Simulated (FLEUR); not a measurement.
**Collinear magnetic orders of Fe2 Mo5 Fe2 001 with FLEUR**

Wanted: the moments of Fe2 Mo5 Fe2 001 and the energy of each order that was tried.

Calculated with FLEUR MaX-R8.1; PBE; all-electron FLAPW film, Dirac cores, scalar-relativistic bands.

**1. Set-up**

The cell holds 9 atoms: 4 Fe and 5 Mo. Its edges and angles: a = 3.147 Å, b = 3.147 Å, c = 23.440 Å, α = 90.0°, β = 90.0°, γ = 90.0°. Ideal sites on the substrate's mesh, layer spacings from atomic volumes, unrelaxed. Vacuum lies along c.

Coordinates:

```xyz
9
Lattice="3.1470 0.0000 0.0000 0.0000 3.1470 0.0000 0.0000 0.0000 23.4403" Properties=species:S:1:pos:R:3
Fe    0.0000    0.0000    6.0000
Fe    1.5735    1.5735    7.1915
Mo    0.0000    0.0000    8.5738
Mo    1.5735    1.5735   10.1470
Mo    0.0000    0.0000   11.7201
Mo    1.5735    1.5735   13.2933
Mo    0.0000    0.0000   14.8665
Fe    1.5735    1.5735   16.2488
Fe    0.0000    0.0000   17.4403
```

It is built of layers of Fe (space group 229) and Mo (space group 229).

**2. Run 1 (ferro ++++)**

The parallel start comes first: it shows whether parallel moments hold.

inpgen writes inp.xml from crystal.txt; cutoffs, mixing, functional, smearing and local orbitals are then set in the file. The k list default-1 (kpts.xml, not shown) is a Γ-centred 20×20×1 mesh; where the ranks do not divide the number of points, some are split in two of half the weight.

inp.xml reads:

```
<?xml version="1.0" encoding="UTF-8" standalone="no"?>
<fleurInput fleurInputVersion="0.39">
   <comment>
      Fe4Mo5
   </comment>
   <calculationSetup>
      <cutoffs Kmax="3.61" Gmax="10.8" GmaxXC="10.8" numbands="0"/>
      <scfLoop itmax="150" minDistance="0.00002" maxIterBroyd="15" imix="Anderson" alpha="0.03" precondParam="0.0" spinf="2.0" sdNocoIR="T"/>
      <coreElectrons ctail="T" frcor="F" kcrel="0" coretail_lmax="0"/>
      <xcFunctional name="pbe" relativisticCorrections="F"/>
      <magnetism jspins="2"/>
      <soc l_soc="F" theta="0.0" phi="0.0" spav="F"/>
      <expertModes spex="0" secvar="F"/>
      <geometryOptimization l_f="F" forcealpha="1.0" forcemix="BFGS" epsdisp="0.00001" epsforce="0.00001"/>
      <ldaU l_linMix="F" mixParam="0.05" spinf="1.0"/>
   </calculationSetup>
   <cell>
      <bzIntegration valenceElectrons="134.0" mode="hist" fermiSmearingEnergy="0.00183747">
         <kPointListSelection listName="default-1"/>
         <xi:include xmlns:xi="http://www.w3.org/2001/XInclude" href="kpts.xml"> </xi:include>
      </bzIntegration>
      <xi:include xmlns:xi="http://www.w3.org/2001/XInclude" href="sym.xml"> </xi:include>
      <filmLattice scale="1.0" dVac="26.96" dTilda="29.46">
         <bravaisMatrixFilm>
            <row-1>    5.9469681141161992     0.0000000000000000</row-1>
            <row-2>    0.0000000000000000     5.9469681141161992</row-2>
         </bravaisMatrixFilm>
         <vacuumEnergyParameters vacuum="1" spinUp="-.25" spinDown="-.25"/>
      </filmLattice>
   </cell>
   <atomSpecies>
      <species name="Iron (Fe) 2.600" element="Fe" atomicNumber="26">
         <mtSphere radius="2.27" gridPoints="751" logIncrement="0.016"/>
         <atomicCutoffs lmax="8" lnonsphr="6"/>
         <electronConfig flipSpins="F">
            <coreConfig>(1s1/2) (2s1/2) (2p1/2) (2p3/2)</coreConfig>
            <valenceConfig>(3s1/2) (3p1/2) (3p3/2) (4s1/2) (3d3/2) (3d5/2)</valenceConfig>
            <stateOccupation state="(3d3/2)" spinUp="1.3" spinDown="1.1"/>
            <stateOccupation state="(3d5/2)" spinUp="3.0" spinDown="0.6"/>
         </electronConfig>
         <energyParameters s="4" p="4" d="3" f="4"/>
         <lo type="SCLO" l="0" n="3" eDeriv="0"/>
         <lo type="SCLO" l="1" n="3" eDeriv="0"/>
      </species>
      <species name="Molybdenum (Mo)" element="Mo" atomicNumber="42">
         <mtSphere radius="2.35" gridPoints="777" logIncrement="0.016"/>
         <atomicCutoffs lmax="8" lnonsphr="6"/>
         <electronConfig flipSpins="F">
            <coreConfig>(1s1/2) (2s1/2) (2p1/2) (2p3/2) (3s1/2) (3p1/2) (3p3/2) (3d3/2) (3d5/2)</coreConfig>
            <valenceConfig>(4s1/2) (4p1/2) (4p3/2) (5s1/2) (4d3/2) (4d5/2)</valenceConfig>
            <stateOccupation state="(5s1/2)" spinUp="0.500000" spinDown="0.500000"/>
            <stateOccupation state="(4d3/2)" spinUp="1.000000" spinDown="1.000000"/>
            <stateOccupation state="(4d5/2)" spinUp="1.500000" spinDown="1.500000"/>
         </electronConfig>
         <energyParameters s="5" p="5" d="4" f="4"/>
         <lo type="SCLO" l="0" n="4" eDeriv="0"/>
         <lo type="SCLO" l="1" n="4" eDeriv="0"/>
      </species>
   </atomSpecies>
   <atomGroups>
      <atomGroup species="Iron (Fe) 2.600">
         <filmPos label="                   1">.0000000000 .0000000000 -10.8094792186</filmPos>
         <filmPos label="                   9">.0000000000 .0000000000 10.8094792186</filmPos>
         <force calculate="T" relaxXYZ="TTT"/>
      </atomGroup>
      <atomGroup species="Iron (Fe) 2.600">
         <filmPos label="                   2">1.000/2.000 1.000/2.000 -8.5579288818</filmPos>
         <filmPos label="                   8">1.000/2.000 1.000/2.000 8.5579288818</filmPos>
         <force calculate="T" relaxXYZ="TTT"/>
      </atomGroup>
      <atomGroup species="Molybdenum (Mo)">
         <filmPos label="                   3">.0000000000 .0000000000 -5.9456786751</filmPos>
         <filmPos label="                   7">.0000000000 .0000000000 5.9456786751</filmPos>
         <force calculate="T" relaxXYZ="TTT"/>
      </atomGroup>
      <atomGroup species="Molybdenum (Mo)">
         <filmPos label="                   4">1.000/2.000 1.000/2.000 -2.9728614854</filmPos>
         <filmPos label="                   6">1.000/2.000 1.000/2.000 2.9728614854</filmPos>
         <force calculate="T" relaxXYZ="TTT"/>
      </atomGroup>
      <atomGroup species="Molybdenum (Mo)">
         <filmPos label="                   5">.0000000000 .0000000000 .0000000000</filmPos>
         <force calculate="T" relaxXYZ="TTT"/>
      </atomGroup>
   </atomGroups>
   <output dos="F" band="F" slice="F">
      <bandDOS minEnergy="-.5*Htr" maxEnergy="0.5*Htr" sigma="0.015" storeEVData="T"/>
      <plotting iplot="0" polar="F">
         <plot TwoD="T" vec1="  1.0  0.0  0.0" vec2="  0.0  1.0  0.0" vec3="  0.0  0.0  1.0" zero="  0.0  0.0 -0.5" file="plot"/>
      </plotting>
      <moessbauerParams electricFieldGradient="F" isomerShift="F" coreHyperfine="F" valenceHyperfine="F"/>
   </output>
</fleurInput>
```

crystal.txt reads:

```
Fe4Mo5
&input film=T cartesian=F /
3.14700000000  0.00000000000  0.00000000000
0.00000000000  3.14700000000  0.00000000000
0.00000000000  0.00000000000  1.00000000000
1.8897261246
1.0 1.0 1.0

9
26 0.00000000000  0.00000000000  -10.80947921861 : 2.600
26 0.50000000000  0.50000000000  -8.55792888184 : 2.600
42 0.00000000000  0.00000000000  -5.94567867507
42 0.50000000000  0.50000000000  -2.97286148538
42 0.00000000000  0.00000000000  0.00000000000
42 0.50000000000  0.50000000000  2.97286148538
42 0.00000000000  0.00000000000  5.94567867507
26 0.50000000000  0.50000000000  8.55792888184 : 2.600
26 0.00000000000  0.00000000000  10.80947921861 : 2.600

&kpt div1=20 div2=20 div3=1 gamma=T /
```

Run with:

```sh
$ OMP_NUM_THREADS=1 inpgen -f crystal.txt > inpgen.log  # inp.xml is then edited as shown
$ OMP_NUM_THREADS=1 mpirun -n 4 fleur_MPI > fleur.log
```

The log of the run:

```text
Welcome to FLEUR        (www.flapw.de)
      MaX-Release 8.1          (www.max-centre.eu)

 ========== k-point set info ==========
 Selected k-point list: default-1
 k-point list type: mesh
 0 x 0 x 0
 Number of k points: 68

 ------------Calculation Setup---------------------------
 Number of MPI-tasks      :            4
 Number of PE/node        :            4
 Number of OMP-threads    :            1
 k-points in parallel     :            4
 pe's per k-point         :            1
 No of k-point loops      :           17
 Eigenvalue solver        :       lapack
 Number of basis functions:          901
 Approximate size of matrices (H+S) per k-point:         0.012 GB
 --------------------------------------------------------
 Iteration:     1   Distance:      28.96765285 me/bohr^3
 Iteration:     2   Distance:      15.35024664 me/bohr^3
 Iteration:     3   Distance:      16.65016985 me/bohr^3
 Iteration:     4   Distance:      14.69308112 me/bohr^3
 Iteration:     5   Distance:      10.64987640 me/bohr^3
 Iteration:     6   Distance:      10.57005543 me/bohr^3
 Iteration:     7   Distance:       9.26332173 me/bohr^3
 Iteration:     8   Distance:       8.09497027 me/bohr^3
 Iteration:     9   Distance:       4.37421931 me/bohr^3
 Iteration:    10   Distance:       4.39269285 me/bohr^3
[... 32 iterations left out ...]
 Iteration:    43   Distance:       0.00029290 me/bohr^3
 Iteration:    44   Distance:       0.00020024 me/bohr^3
 Iteration:    45   Distance:       0.00027602 me/bohr^3
 Iteration:    46   Distance:       0.00018653 me/bohr^3
 Iteration:    47   Distance:       0.00016448 me/bohr^3
 Iteration:    48   Distance:       0.00013941 me/bohr^3
 Iteration:    49   Distance:       0.00009974 me/bohr^3
 Iteration:    50   Distance:       0.00005507 me/bohr^3
 Iteration:    51   Distance:       0.00004289 me/bohr^3
 Iteration:    52   Distance:       0.00001293 me/bohr^3

 ********************************************************************
 Run finished successfully
 Stop message:
   all done
 ********************************************************************

--- out.xml (last complete iteration) ---
<iteration numberForCurrentRun="   52" overallNumber="   52">
         [... left out ...]
         <bandgap value="0.0017415833" units="eV"/>
         <sumValenceSingleParticleEnergies value="-157.4851837607" units="Htr"/>
         <FermiEnergy value="-0.1368612066" units="Htr"/>
         <valenceDensity>
            <mtCharges spin="1">
               <mtCharge atomType="1" total="8.7220939" s="1.1870270" p="3.0906275" d="4.4363093" f="0.0062260"/>
               <mtCharge atomType="2" total="8.4275938" s="1.1964311" p="3.1588529" d="4.0592887" f="0.0101136"/>
               <mtCharge atomType="3" total="5.7829452" s="1.1188325" p="3.0523181" d="1.5892150" f="0.0187885"/>
               <mtCharge atomType="4" total="5.9104653" s="1.1252799" p="3.0574493" d="1.7076765" f="0.0169214"/>
               <mtCharge atomType="5" total="5.8682544" s="1.1237794" p="3.0612865" d="1.6619357" f="0.0180796"/>
            </mtCharges>
            <mtCharges spin="2">
               <mtCharge atomType="1" total="5.8638016" s="1.1709273" p="3.1014052" d="1.5843606" f="0.0057303"/>
               <mtCharge atomType="2" total="6.3839397" s="1.1861626" p="3.1698560" d="2.0161272" f="0.0094654"/>
               <mtCharge atomType="3" total="5.9783835" s="1.1257420" p="3.0649643" d="1.7669506" f="0.0177457"/>
               <mtCharge atomType="4" total="5.8933280" s="1.1254699" p="3.0602272" d="1.6870152" f="0.0174085"/>
               <mtCharge atomType="5" total="5.9166692" s="1.1263262" p="3.0601909" d="1.7090539" f="0.0179287"/>
            </mtCharges>
            <spinDependentCharge spin="1" total="71.6454748" interstitial="7.9682347" mtSpheres="63.5544507" vacuum1="0.0613947"/>
            <spinDependentCharge spin="2" total="62.3545254" interstitial="8.1023727" mtSpheres="54.1555750" vacuum1="0.0482888"/>
            <totalCharge value="134.0000002344"/>
         </valenceDensity>
         [... left out ...]
         <allElectronCharges>
            <spinDependentCharge spin="1" total="161.6454748" interstitial="7.9682403" mtSpheres="153.5544451" vacuum1="0.0613947"/>
            <spinDependentCharge spin="2" total="152.3545254" interstitial="8.1023784" mtSpheres="144.1555693" vacuum1="0.0482888"/>
            <totalCharge value="314.0000002130"/>
         </allElectronCharges>
         <magneticMomentsInMTSpheres units="muBohr">
            <globalMagMoment atomType="1" vec="0.00000   0.00000   2.85829"/>
            <localMagMoment atomType="1" vec="0.00000   0.00000   2.85829"/>
            <globalMagMoment atomType="2" vec="0.00000   0.00000   2.04365"/>
            <localMagMoment atomType="2" vec="0.00000   0.00000   2.04365"/>
            <globalMagMoment atomType="3" vec="0.00000   0.00000  -0.19544"/>
            <localMagMoment atomType="3" vec="0.00000   0.00000  -0.19544"/>
            <globalMagMoment atomType="4" vec="0.00000   0.00000   0.01714"/>
            <localMagMoment atomType="4" vec="0.00000   0.00000   0.01714"/>
            <globalMagMoment atomType="5" vec="0.00000   0.00000  -0.04841"/>
            <localMagMoment atomType="5" vec="0.00000   0.00000  -0.04841"/>
         </magneticMomentsInMTSpheres>
         <moessbauerParams unitsHFF="kG" unitsIS="e/bohr^3" unitsEFG="Htr/bohr^2">
         </moessbauerParams>
         <totalEnergy value="   -25339.0160659483" units="Htr">
            <sumOfEigenvalues value="   -15137.2573180964">
               <coreElectrons value="-14979.7721343358"/>
               <valenceElectrons value="-157.4851837607"/>
            </sumOfEigenvalues>
            <densityCoulombPotentialIntegral value="-40194.0373753040"/>
            <densityEffectivePotentialIntegral value="-41291.9486619588"/>
            <chargeDenXCDenIntegral value="-843.2129613538"/>
            <FockExchangeEnergyValence value="0.0000000000"/>
            <FockExchangeEnergyCore value="0.0000000000"/>
            <atomTypeDependentContributions atomType="1">
               <electronNucleiInteractionDifferentMTs value="3036.5331922014"/>
               <MadelungTerm value="-11.5581825479"/>
            </atomTypeDependentContributions>
            <atomTypeDependentContributions atomType="2">
               <electronNucleiInteractionDifferentMTs value="3039.1301343228"/>
               <MadelungTerm value="-9.1080741533"/>
            </atomTypeDependentContributions>
            <atomTypeDependentContributions atomType="3">
               <electronNucleiInteractionDifferentMTs value="9753.7104346558"/>
               <MadelungTerm value="-29.0466678787"/>
            </atomTypeDependentContributions>
            <atomTypeDependentContributions atomType="4">
               <electronNucleiInteractionDifferentMTs value="9754.7509784195"/>
               <MadelungTerm value="-28.2610908604"/>
            </atomTypeDependentContributions>
            <atomTypeDependentContributions atomType="5">
               <electronNucleiInteractionDifferentMTs value="4877.1284115361"/>
               <MadelungTerm value="-14.2485942290"/>
            </atomTypeDependentContributions>
            <tkbTimesEntropy value="0.0030538303"/>
            <freeEnergy value="-25339.0191197786"/>
            <extrapolationTo0K value="-25339.0175928635"/>
         </totalEnergy>
         <densityConvergence units="me/bohr^3">
            <chargeDensity spin="1" distance="0.0000053682"/>
            <chargeDensity spin="2" distance="0.0000112757"/>
            <overallChargeDensity distance="0.0000129346"/>
            <spinDensity distance="0.0000120257"/>
         </densityConvergence>
      </iteration>
```

Run time: 13 min. Hardware: 4 MPI ranks of Arm Neoverse V2, shared host; peak memory 0.54 GiB; 50 min of CPU time.

Spin moment in the muffin-tin sphere by atom:

| atom | spin moment in the muffin-tin sphere (μB) |
| --- | --- |
| Fe1 | 2.86 |
| Fe2 | 2.04 |
| Mo3 | -0.20 |
| Mo4 | 0.02 |
| Mo5 | -0.05 |
| Mo6 | 0.02 |
| Mo7 | -0.20 |
| Fe8 | 2.04 |
| Fe9 | 2.86 |

Numbers from this step:

```
free energy                                                       : -689509.8364 eV
program's band gap on this mesh (in a metal only a level spacing) : 0.001742 eV
magnetization                                                     : 9.291 μB
final state                                                       : ferromagnetic, with opposed induced moments
```

After 52 cycles the largest moment stands at 2.86 μB.

(Part 1 of 2 ends here.)

[Logs and program files are shortened in this print: banners, set-up blocks, solver, clock and traceback lines can be left out without a mark of their own.]

[Logs are printed without paths, hosts, clocks, repeated set-up lines and the standing remarks that a program may print on its own settings, such as how far it seeks lower states.]

[Hosts, paths, dates, database ids (printed as entryN), source tags and the programs' standing remarks are cut or masked in the printed files.]

[Where a cell is said to come from a database of computed structures, the database is the Materials Project.]
